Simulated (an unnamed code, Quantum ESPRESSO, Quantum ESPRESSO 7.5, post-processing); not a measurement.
# Screening and band shifts of honeycomb InAs, 2 layers, AA stacking

Aim: how honeycomb InAs, 2 layers, AA stacking screens a field along its normal, and what the field does to its bands.

Main program and level: Quantum ESPRESSO 7.5; plane-wave DFT, LDA, GBRV ultrasoft pseudopotentials (geometry and cross-check by the unnamed code with PAW datasets; geometry under PBE-D3(BJ)).

Most raw output is cut from this account.

### Step 1. The structure

The cell holds 4 atoms: 2 As and 2 In. Cell: a = 4.360 Å, b = 4.360 Å, c = 21.620 Å, α = 90.0°, β = 90.0°, γ = 120.0°. It derives from InAs. Vacuum lies along c.

This sheet is a model structure: its symmetry is held, and its stability is not tested here.

### Step 2. Relaxation with the unnamed code

The geometry comes first, from a plane-wave PAW code, so that the later runs on this slab share one structure.

The input, input.yaml:

```yaml
crystal:
  lattice:
    - [4.36, 0.0, 0.0]
    - [-2.18, 3.7758707605, 0.0]
    - [0.0, 0.0, 21.62]
  atoms:
    - { symbol: As, position: [0.6666666667, 0.3333333333, 0.3931544866] }
    - { symbol: In, position: [0.3333333333, 0.6666666667, 0.4236817761] }
    - { symbol: As, position: [0.6666666667, 0.3333333333, 0.5763182239] }
    - { symbol: In, position: [0.3333333333, 0.6666666667, 0.6068455134] }
kpoints:
  mp_grid: { grid: [6, 6, 1] }
hamiltonian:
  xc: pbe
  dispersion: d3bj
scf:
  occupations: { method: fermi_dirac, width: 0.05 }
  convergence: { dr2_threshold: 1.0e-08 }
efield:
  axis: 3
  dipole_correction: true
  ramp_position: 0.97
  ramp_width: 0.04
relax:
  f_tol: 0.01
  cell: { fix: [c, alpha, beta] }
output:
  write_potential: true
  write_density: true
  volumetric_format: npy
```

Launch:

```console
$ dft run input.yaml --threads 4 --pin off --max-ram 8192MiB --backend cpu --events-out ev --progress --plain --runs-dir out
```

It took 13 s on 4 threads of Arm Neoverse V1, shared host; peak memory 0.65 GiB; 44 s of CPU time.

Relaxation path:

| step | energy less that of the first step (eV) | largest force component (eV/Å) | pressure (GPa) | volume (Å³) |
| --- | --- | --- | --- | --- |
| 1 | 0.0000 | 0.1986 | -0.01 | 355.93 |
| 2 | -0.0413 | 0.0860 | -0.09 | 351.65 |
| 3 | -0.0439 | 0.0220 | -0.02 | 351.17 |
| 4 | -0.0443 | 0.0039 | 0.00 | 350.22 |
| 5* | -0.0439 | 0.0039 | 0.00 | 350.22 |

Relaxation steps marked * repeat the geometry before them on a plane-wave basis chosen anew for their cell, so energy and pressure can jump there.

| cell as run | before | after | change |
| --- | --- | --- | --- |
| a (Å) | 4.360 | 4.325 | -0.8 % |
| b (Å) | 4.360 | 4.325 | -0.8 % |

The atoms that moved most (Å, along periodic axes as changes of fractional coordinates times the final cell, across vacuum about the mean position):

| atom | dx | dy | dz | length |
| --- | --- | --- | --- | --- |
| In4 | 0.000 | 0.000 | 0.229 | 0.229 |
| As1 | 0.000 | 0.000 | -0.227 | 0.227 |
| In2 | 0.000 | 0.000 | -0.186 | 0.186 |
| As3 | 0.000 | 0.000 | 0.184 | 0.184 |

The relaxed structure:

```xyz
4
Lattice="4.3249 0.0000 0.0000 -2.1625 3.7455 0.0000 0.0000 0.0000 21.6200" Properties=species:S:1:pos:R:3
As    2.1625    1.2485    8.2728
In    0.0000    2.4970    8.9739
As    2.1625    1.2485   12.6439
In    0.0000    2.4970   13.3493
```

This step gave:

| Property | Result |
| --- | --- |
| free energy | -20908.0113 eV |
| energy at zero smearing | -20908.0094 eV |
| smearing term TS | 0.003770 eV |
| Fermi energy | -0.5511 eV |
| gap by band count | 0.1832 eV |
| symmetry operations | 6 |
| dipole along the normal | 0.1473 e·Å |
| vacuum level at the upper face over a Fermi level inside the gap | 3.627 eV |
| vacuum level at the lower face over a Fermi level inside the gap | 5.272 eV |

### Step 3. Ground state: no field

The zero-field run is the reference. tefield and dipfield are on already, so that all runs share k-points and boundary.

Level of this step: plane-wave DFT, LDA, GBRV ultrasoft pseudopotentials (Quantum ESPRESSO 7.5).

The input, f0.in:

```
&control
  prefix = 'f0'
  outdir = './out'
  pseudo_dir = './pseudo'
  calculation = 'scf'
  tprnfor = .true.
  tefield = .true.
  dipfield = .true.
/
&system
  ibrav = 0
  nat = 4
  ntyp = 2
  ecutwfc = 40
  ecutrho = 200
  occupations = 'smearing'
  smearing = 'fd'
  degauss = 0.004
  edir = 3
  emaxpos = 0.97
  eopreg = 0.04
  eamp = 0.0
/
&electrons
  conv_thr = 1e-09
  mixing_beta = 0.4
  electron_maxstep = 120
  mixing_mode = 'plain'
/
ATOMIC_SPECIES
  As  74.9216  as_lda_v1.uspp.F.UPF
  In  114.8180  in_lda_v1.4.uspp.F.UPF
CELL_PARAMETERS angstrom
  4.32491315612067 -0.00000000000000 -0.00000000000000
  -2.16245657806033 3.74548466236203 0.00000000000000
  -0.00000000000000 -0.00000000000000 21.62000000000000
ATOMIC_POSITIONS crystal
  As  0.666666666667 0.333333333333 0.382647495631
  In  0.333333333333 0.666666666667 0.415073543986
  As  0.666666666667 0.333333333333 0.584825317193
  In  0.333333333333 0.666666666667 0.617453643190
K_POINTS automatic
  6 6 1 0 0 0
```

Launch:

```console
$ OMP_NUM_THREADS=1 mpirun -n 4 pw.x -nk 2 -in f0.in > f0.out
```

This step gave:

| Property | Result |
| --- | --- |
| free energy | -4703.9852 eV |
| energy at zero smearing | -4703.9825 eV |
| Fermi energy | -1.279 eV |
| dipole along the normal | 0.1276 e·Å |
| valence top, on the run's zero | -1.374 eV |
| conduction bottom, on the run's zero | -1.248 eV |
| gap by band count | 0.1259 eV |

The run needed 16 iterations to bring the estimated error under 1e-09 Ry; the largest force on any atom, held or free, is 0.26 eV/Å.

### Step 4. Electrostatic potential

The vacuum level is read from the electrostatic potential (plot_num = 11), averaged over planes.

The input, f0.pot.in:

```
&inputpp
  prefix = 'f0'
  outdir = './out'
  filplot = 'f0.pot.dat'
  plot_num = 11
/
```

Launch:

```console
$ OMP_NUM_THREADS=1 mpirun -n 4 pp.x -in f0.pot.in > f0.pot.out
```

Read from the output:

```
slope of the potential above                                          : 1.16e-4 eV/Å
upper vacuum line continued to the top atoms, over the valence top    : 4.159 eV
slope of the potential below                                          : -5.16e-5 eV/Å
lower vacuum line continued to the bottom atoms, over the valence top : 5.584 eV
vacuum level at the upper face over the valence top of the mesh       : 4.159 eV
vacuum level at the lower face over the valence top of the mesh       : 5.584 eV
```

The vacuum is flat to 0.1 meV/Å, so its level is well defined. Inside the slab the curve depends on the local part of the pseudopotentials; only the vacuum level has a meaning of its own.

### Step 5. Band structure: no field

A bands run reads the converged density and follows the path given under K_POINTS.

f0.bands.in is the input of step 3 with these lines changed:

```diff
@@ -1,7 +1,6 @@
 &control
-  prefix = 'f0'
+  prefix = 'f0.bands'
   outdir = './out'
   pseudo_dir = './pseudo'
-  calculation = 'scf'
-  tprnfor = .true.
+  calculation = 'bands'
   tefield = .true.
@@ -22,8 +21,9 @@
   eamp = 0.0
+  nbnd = 24
 /
 &electrons
-  conv_thr = 1e-09
+  conv_thr = 1e-07
   mixing_beta = 0.4
   electron_maxstep = 120
-  mixing_mode = 'plain'
+  mixing_mode = 'local-TF'
 /
@@ -41,3 +41,7 @@
   In  0.333333333333 0.666666666667 0.617453643190
-K_POINTS automatic
-  6 6 1 0 0 0
+K_POINTS crystal_b
+4
+  0.0000000000 0.0000000000 0.0000000000 14
+  0.5000000000 0.0000000000 0.0000000000 14
+  0.3333333333 0.3333333333 0.0000000000 14
+  0.0000000000 0.0000000000 0.0000000000 1
```

Launch:

```console
$ cp -r out/f0.save out/f0.bands.save
$ cp out/f0.xml out/f0.bands.xml
$ OMP_NUM_THREADS=1 mpirun -n 4 pw.x -nk 4 -in f0.bands.in > f0.bands.out
```

Band numbers count within the set of bands kept for display. The electronic bands at the labelled points (eV, zero at the highest filled level of the SCF mesh; v1 is the highest filled band, c1 the lowest empty one):

| point | v4 | v3 | v2 | v1 | c1 | c2 | c3 | c4 |
| --- | --- | --- | --- | --- | --- | --- | --- | --- |
| Γ | -0.66 | -0.66 | -0.10 | -0.10 | 0.13 | 0.64 | 2.47 | 3.89 |
| halfway | -2.12 | -1.38 | -1.06 | -0.82 | 1.46 | 2.02 | 2.54 | 3.16 |
| M | -1.92 | -1.44 | -1.35 | -0.46 | 0.69 | 1.39 | 2.14 | 2.61 |
| halfway | -2.75 | -2.18 | -1.20 | -0.19 | 0.71 | 1.78 | 3.20 | 3.68 |
| K | -3.30 | -2.72 | -0.98 | 0.00 | 0.61 | 1.83 | 3.91 | 5.07 |
| halfway | -2.00 | -1.91 | -1.34 | -0.89 | 1.71 | 2.20 | 3.30 | 3.69 |
| Γ | -0.66 | -0.66 | -0.10 | -0.10 | 0.13 | 0.64 | 2.47 | 3.89 |

An edge by band count lies at the Fermi level or within reach of the smearing, so that band is partly filled.

Along this path the valence top lies at K and the conduction bottom at Γ.

### Step 6. Ground state: field 0.1 V/Å

eamp is the field in Hartree atomic units (1 a.u. = 51.42 V/Å). With dipfield on, it is the field in the vacuum beside an isolated sheet. The run starts from the density of the one before.

f1.in is the input of step 3 with these lines changed:

```diff
@@ -1,3 +1,3 @@
 &control
-  prefix = 'f0'
+  prefix = 'f1'
   outdir = './out'
@@ -21,3 +21,3 @@
   eopreg = 0.04
-  eamp = 0.0
+  eamp = 0.00194469
 /
@@ -28,2 +28,3 @@
   mixing_mode = 'plain'
+  startingpot = 'file'
 /
```

Launch:

```console
$ cp -r out/f0.save out/f1.save
$ OMP_NUM_THREADS=1 mpirun -n 4 pw.x -nk 2 -in f1.in > f1.out
```

This step gave:

* free energy: -4704.0012 eV
* energy at zero smearing: -4703.9989 eV
* Fermi energy: -1.266 eV
* dipole along the normal: 0.1928 e·Å
* conduction bottom, on the run's zero: -1.216 eV
* gap by band count: 0.1581 eV

The dipole goes from 0.1276 to 0.1928 e Å, 0.6527 e Å per V/Å.

### Step 7. Potential by pp.x

The input, f1.pot.in:

```
&inputpp
  prefix = 'f1'
  outdir = './out'
  filplot = 'f1.pot.dat'
  plot_num = 11
/
```

Launch:

```console
$ OMP_NUM_THREADS=1 mpirun -n 4 pp.x -in f1.pot.in > f1.pot.out
```

Read from the output:

* slope of the potential above: 0.1001 eV/Å
* upper vacuum line continued to the top atoms, over the valence top: 4.061 eV
* slope of the potential below: 0.09994 eV/Å
* lower vacuum line continued to the bottom atoms, over the valence top: 5.708 eV

The slope in the vacuum is 0.100 eV/Å for an applied 0.10 V/Å, as it should be.

### Step 8. Ground state: field 0.2 V/Å

f2.in is the input of step 6 with these lines changed:

```diff
@@ -1,3 +1,3 @@
 &control
-  prefix = 'f1'
+  prefix = 'f2'
   outdir = './out'
@@ -21,3 +21,3 @@
   eopreg = 0.04
-  eamp = 0.00194469
+  eamp = 0.00388938
 /
```

Launch:

```console
$ cp -r out/f0.save out/f2.save
$ OMP_NUM_THREADS=1 mpirun -n 4 pw.x -nk 2 -in f2.in > f2.out
```

This step gave:

```
free energy                          : -4704.0238 eV
energy at zero smearing              : -4704.0217 eV
Fermi energy                         : -1.253 eV
dipole along the normal              : 0.2575 e·Å
valence top, on the run's zero       : -1.376 eV
conduction bottom, on the run's zero : -1.184 eV
gap by band count                    : 0.1921 eV
```

The dipole goes from 0.1276 to 0.2575 e Å, 0.6498 e Å per V/Å.

### Step 9. Potential by pp.x

The input, f2.pot.in:

```
&inputpp
  prefix = 'f2'
  outdir = './out'
  filplot = 'f2.pot.dat'
  plot_num = 11
/
```

Launch:

```console
$ OMP_NUM_THREADS=1 mpirun -n 4 pp.x -in f2.pot.in > f2.pot.out
```

This step gave:

* slope of the potential above: 0.2001 eV/Å
* upper vacuum line continued to the top atoms, over the valence top: 3.970 eV
* slope of the potential below: 0.1999 eV/Å
* lower vacuum line continued to the bottom atoms, over the valence top: 5.831 eV

The slope in the vacuum is 0.200 eV/Å for an applied 0.20 V/Å, as it should be.

### Step 10. Bands along a path: field 0.2 V/Å

f2.bands.in is the input of step 5 with these lines changed:

```diff
@@ -1,3 +1,3 @@
 &control
-  prefix = 'f0.bands'
+  prefix = 'f2.bands'
   outdir = './out'
@@ -20,3 +20,3 @@
   eopreg = 0.04
-  eamp = 0.0
+  eamp = 0.00388938
   nbnd = 24
```

Launch:

```console
$ cp -r out/f2.save out/f2.bands.save
$ cp out/f2.xml out/f2.bands.xml
$ OMP_NUM_THREADS=1 mpirun -n 4 pw.x -nk 4 -in f2.bands.in > f2.bands.out
```

Band numbers count within the set of bands kept for display. The electronic bands at the labelled points (eV, zero at the highest filled level of the SCF mesh; v1 is the highest filled band, c1 the lowest empty one):

| point | v4 | v3 | v2 | v1 | c1 | c2 | c3 | c4 |
| --- | --- | --- | --- | --- | --- | --- | --- | --- |
| Γ | -0.58 | -0.58 | -0.11 | -0.11 | 0.19 | 0.61 | 2.68 | 3.89 |
| halfway | -2.05 | -1.30 | -1.05 | -0.83 | 1.54 | 2.03 | 2.65 | 3.17 |
| M | -1.83 | -1.37 | -1.36 | -0.46 | 0.77 | 1.41 | 2.21 | 2.62 |
| halfway | -2.67 | -2.19 | -1.13 | -0.19 | 0.79 | 1.81 | 3.30 | 3.67 |
| K | -3.22 | -2.73 | -0.91 | 0.00 | 0.68 | 1.86 | 3.98 | 5.15 |
| halfway | -1.94 | -1.83 | -1.36 | -0.88 | 1.82 | 2.19 | 3.39 | 3.75 |
| Γ | -0.58 | -0.58 | -0.11 | -0.11 | 0.19 | 0.61 | 2.68 | 3.89 |

Upper empty bands that drop with the field can be states of the vacuum, held by the sawtooth; they depend on the cell's width.

Along this path the valence top lies at K and the conduction bottom at Γ.

### Step 11. Self-consistent run: field 0.3 V/Å

f3.in is the input of step 8 with these lines changed:

```diff
@@ -1,3 +1,3 @@
 &control
-  prefix = 'f2'
+  prefix = 'f3'
   outdir = './out'
@@ -21,3 +21,3 @@
   eopreg = 0.04
-  eamp = 0.00388938
+  eamp = 0.00583407
 /
```

Launch:

```console
$ cp -r out/f0.save out/f3.save
$ OMP_NUM_THREADS=1 mpirun -n 4 pw.x -nk 2 -in f3.in > f3.out
```

This step gave:

| Property | Result |
| --- | --- |
| free energy | -4704.0527 eV |
| energy at zero smearing | -4704.0511 eV |
| Fermi energy | -1.241 eV |
| dipole along the normal | 0.3218 e·Å |
| valence top, on the run's zero | -1.380 eV |
| conduction bottom, on the run's zero | -1.152 eV |
| gap by band count | 0.2279 eV |

The dipole goes from 0.1276 to 0.3218 e Å, 0.6475 e Å per V/Å.

### Step 12. Potential by pp.x

The input, f3.pot.in:

```
&inputpp
  prefix = 'f3'
  outdir = './out'
  filplot = 'f3.pot.dat'
  plot_num = 11
/
```

Launch:

```console
$ OMP_NUM_THREADS=1 mpirun -n 4 pp.x -in f3.pot.in > f3.pot.out
```

Read from the output:

- slope of the potential above: 0.3001 eV/Å
- upper vacuum line continued to the top atoms, over the valence top: 3.883 eV
- slope of the potential below: 0.2999 eV/Å
- lower vacuum line continued to the bottom atoms, over the valence top: 5.954 eV

The slope in the vacuum is 0.300 eV/Å for an applied 0.30 V/Å, as it should be.

Each curve counts from the valence top of its own run.

The potential energy (potential at 0 V/Å) oscillates, so the rows of the table below give means over windows of 1 Å about each position, cut where the curve ends. Its maxima inside the range that stand out by 2 % of the span (Å: eV): 8.2: 15.2, 10.8: 4.39, 12.6: 14.6. Its minima: 7.5: 1.19, 9.0: -9.65, 11.9: 0.502, 13.3: -10.1.

The runs together. Table of potential energy by z; means over each step:

| z (Å) | potential at 0 V/Å (eV) | potential at 0.1 V/Å (eV) | potential at 0.2 V/Å (eV) | potential at 0.3 V/Å (eV) |
| --- | --- | --- | --- | --- |
| 0 | 5.51 | 4.91 | 4.31 | 3.71 |
| 1 | 5.58 | 4.98 | 4.38 | 3.77 |
| 2 | 5.58 | 5.08 | 4.58 | 4.07 |
| 3 | 5.58 | 5.18 | 4.78 | 4.37 |
| 4 | 5.58 | 5.28 | 4.98 | 4.67 |
| 5 | 5.58 | 5.37 | 5.17 | 4.97 |
| 6 | 5.49 | 5.38 | 5.27 | 5.16 |
| 7 | 4.16 | 4.12 | 4.08 | 4.05 |
| 8 | 8.63 | 8.62 | 8.61 | 8.59 |
| 9 | -5.06 | -5.07 | -5.07 | -5.08 |
| 10 | 1.63 | 1.63 | 1.63 | 1.62 |
| 11 | 4.17 | 4.19 | 4.21 | 4.24 |
| 12 | 4.44 | 4.48 | 4.52 | 4.56 |
| 13 | 1.39 | 1.43 | 1.47 | 1.52 |
| 14 | -2.57 | -2.52 | -2.47 | -2.42 |
| 15 | 3.58 | 3.66 | 3.76 | 3.85 |
| 16 | 4.11 | 4.28 | 4.46 | 4.64 |
| 17 | 4.16 | 4.42 | 4.70 | 4.98 |
| 18 | 4.16 | 4.53 | 4.90 | 5.28 |
| 19 | 4.16 | 4.63 | 5.10 | 5.58 |
| 20 | 4.16 | 4.73 | 5.30 | 5.88 |
| 21 | 4.39 | 4.83 | 5.26 | 5.71 |

### Step 13. Band structure: field 0.3 V/Å

f3.bands.in is the input of step 10 with these lines changed:

```diff
@@ -1,3 +1,3 @@
 &control
-  prefix = 'f2.bands'
+  prefix = 'f3.bands'
   outdir = './out'
@@ -20,3 +20,3 @@
   eopreg = 0.04
-  eamp = 0.00388938
+  eamp = 0.00583407
   nbnd = 24
```

Launch:

```console
$ cp -r out/f3.save out/f3.bands.save
$ cp out/f3.xml out/f3.bands.xml
$ OMP_NUM_THREADS=1 mpirun -n 4 pw.x -nk 4 -in f3.bands.in > f3.bands.out
```

Numbers from this step:

| Property | Result |
| --- | --- |
| gap by band count | 0.2277 eV |

Band numbers count within the set of bands kept for display. The electronic bands at the labelled points (eV, zero at the highest filled level of the SCF mesh; v1 is the highest filled band, c1 the lowest empty one):

| point | v4 | v3 | v2 | v1 | c1 | c2 | c3 | c4 |
| --- | --- | --- | --- | --- | --- | --- | --- | --- |
| Γ | -0.53 | -0.53 | -0.12 | -0.12 | 0.23 | 0.59 | 2.77 | 3.86 |
| halfway | -2.02 | -1.25 | -1.05 | -0.84 | 1.58 | 2.03 | 2.71 | 3.18 |
| M | -1.79 | -1.37 | -1.34 | -0.45 | 0.81 | 1.42 | 2.24 | 2.63 |
| halfway | -2.62 | -2.20 | -1.09 | -0.18 | 0.82 | 1.83 | 3.35 | 3.66 |
| K | -3.17 | -2.74 | -0.88 | 0.00 | 0.72 | 1.88 | 4.02 | 5.20 |
| halfway | -1.90 | -1.79 | -1.37 | -0.87 | 1.89 | 2.19 | 3.43 | 3.77 |
| Γ | -0.53 | -0.53 | -0.12 | -0.12 | 0.23 | 0.59 | 2.77 | 3.86 |

Upper empty bands that drop with the field can be states of the vacuum, held by the sawtooth; they depend on the cell's width.

Along this path the valence top lies at K and the conduction bottom at Γ.

### Step 14. Valence density

The density shows how far the electrons spill into the vacuum.

The input, f0.rho.in:

```
&inputpp
  prefix = 'f0'
  outdir = './out'
  filplot = 'f0.rho.dat'
  plot_num = 0
/
```

Launch:

```console
$ OMP_NUM_THREADS=1 mpirun -n 4 pp.x -in f0.rho.in > f0.rho.out
```

Numbers from this step:

| Quantity | Value |
| --- | --- |
| electrons by integration | 36.00 e |

Mean over planes. The valence density, planar mean by z:

| z (Å) | valence density, planar mean (e/Å³) |
| --- | --- |
| 4 | 1.1e-5 |
| 5 | 1.8e-4 |
| 6 | 0.00292 |
| 7 | 0.0421 |
| 8 | 0.221 |
| 9 | 0.829 |
| 10 | 0.0770 |
| 11 | 0.0228 |
| 12 | 0.157 |
| 13 | 0.640 |
| 14 | 0.239 |
| 15 | 0.0157 |
| 16 | 0.00127 |
| 17 | 9.8e-5 |
| 18 | 7.2e-6 |

Valence density in the ca plane at fractional y = 0.333, with atoms of As within 0.2 Å of it. It is the smooth field of the valence electrons, not physical close to the nuclei.

Values in units of 1e-1 e/Å³, 6 rows by 16 columns, each cell a mean:
```
0.0 0.0 0.0 0.0 0.0 0.0 0.7 3.6 3.3 0.7 0.4 2.6 4.0 1.3 0.2 0.0
0.0 0.0 0.0 0.0 0.0 0.1 1.7 6.6 3.9 0.9 0.7 4.3 6.2 1.9 0.2 0.0
0.0 0.0 0.0 0.0 0.0 0.1 1.5 5.1 4.0 0.9 0.6 4.1 4.9 1.8 0.2 0.0
0.0 0.0 0.0 0.0 0.0 0.0 0.5 2.5 2.6 0.7 0.3 1.7 3.1 1.2 0.2 0.0
0.0 0.0 0.0 0.0 0.0 0.0 0.2 0.8 1.8 0.7 0.2 0.5 1.7 1.2 0.2 0.0
0.0 0.0 0.0 0.0 0.0 0.0 0.2 1.0 1.8 0.7 0.2 0.7 1.8 1.1 0.2 0.0
```
Columns run along c (16.0 Å, from fractional 0.03 to 0.77 of the cell), rows up along a (4.3 Å). Atoms in or near the plane, at fractional coordinates: As at (0.38, 0.67), As at (0.58, 0.67).

The density integrates to 36.000 electrons, as the 36 of the input ask.

### Step 15. Valence density

The input, f2.rho.in:

```
&inputpp
  prefix = 'f2'
  outdir = './out'
  filplot = 'f2.rho.dat'
  plot_num = 0
/
```

Launch:

```console
$ OMP_NUM_THREADS=1 mpirun -n 4 pp.x -in f2.rho.in > f2.rho.out
```

### Step 16. Charge moved by a field of 0.2 V/Å

Read from the output:

```
largest charge moved across a plane : 0.001111 e/Å²
dipole step                         : -1.452 eV
```

The planar mean oscillates, so the rows of the table below give means over windows of 1.69 Å about each position, cut where the curve ends. Its maxima inside the range that stand out by 2 % of the span (Å: e/Å³): 7.2: 7.1e-4, 8.9: 1.5e-4, 11.7: 3.5e-4, 13.3: 1.8e-5. Its minima: 8.4: -2.2e-5, 9.9: -3.2e-4, 12.7: -1.0e-4, 14.4: -6.6e-4.

Planar mean against z; means over each step:

| z (Å) | planar mean (e/Å³) |
| --- | --- |
| 0.84 | 4.3e-9 |
| 2.54 | 2.2e-7 |
| 4.23 | 9.4e-6 |
| 5.92 | 2.2e-4 |
| 7.61 | 4.0e-4 |
| 9.30 | -8.0e-5 |
| 10.99 | 5.9e-5 |
| 12.68 | 2.0e-5 |
| 14.37 | -4.7e-4 |
| 16.05 | -1.4e-4 |
| 17.75 | -6.0e-6 |
| 19.44 | -1.4e-7 |
| 21.12 | -3.4e-9 |

Table of running integral, electrons below z by z:

| z (Å) | running integral, electrons below z (e/Å²) |
| --- | --- |
| 2.5 | 5.5e-8 |
| 3.0 | 1.8e-7 |
| 3.5 | 5.5e-7 |
| 4.0 | 1.7e-6 |
| 4.5 | 5.3e-6 |
| 5.0 | 1.6e-5 |
| 5.5 | 4.4e-5 |
| 6.0 | 1.2e-4 |
| 6.5 | 2.8e-4 |
| 7.0 | 5.6e-4 |
| 7.5 | 9.0e-4 |
| 8.0 | 0.00105 |
| 8.5 | 0.00105 |
| 9.0 | 0.00110 |
| 9.5 | 0.00108 |
| 10.0 | 9.4e-4 |
| 10.5 | 8.2e-4 |
| 11.0 | 8.1e-4 |
| 11.5 | 9.2e-4 |
| 12.0 | 0.00108 |
| 12.5 | 0.00110 |
| 13.0 | 0.00105 |
| 13.5 | 0.00105 |
| 14.0 | 9.1e-4 |
| 14.5 | 6.1e-4 |
| 15.0 | 3.2e-4 |
| 15.5 | 1.4e-4 |
| 16.0 | 5.7e-5 |
| 16.5 | 2.1e-5 |
| 17.0 | 7.4e-6 |
| 17.5 | 2.5e-6 |
| 18.0 | 8.1e-7 |
| 18.5 | 2.6e-7 |
| 19.0 | 8.1e-8 |

[end of part 1 of 2]

[Logs are printed without paths, hosts, clocks, repeated set-up lines and the standing remarks that a program may print on its own settings, such as how far it seeks lower states.]

[Hosts, paths, dates, database ids (printed as entryN), source tags and the programs' standing remarks are cut or masked in the printed files.]

[Maps of the electrostatic potential energy from the unnamed code leave out the sawtooth potential of an applied field or a dipole correction, so their vacuum need not be flat; planar profiles and work functions include it.]
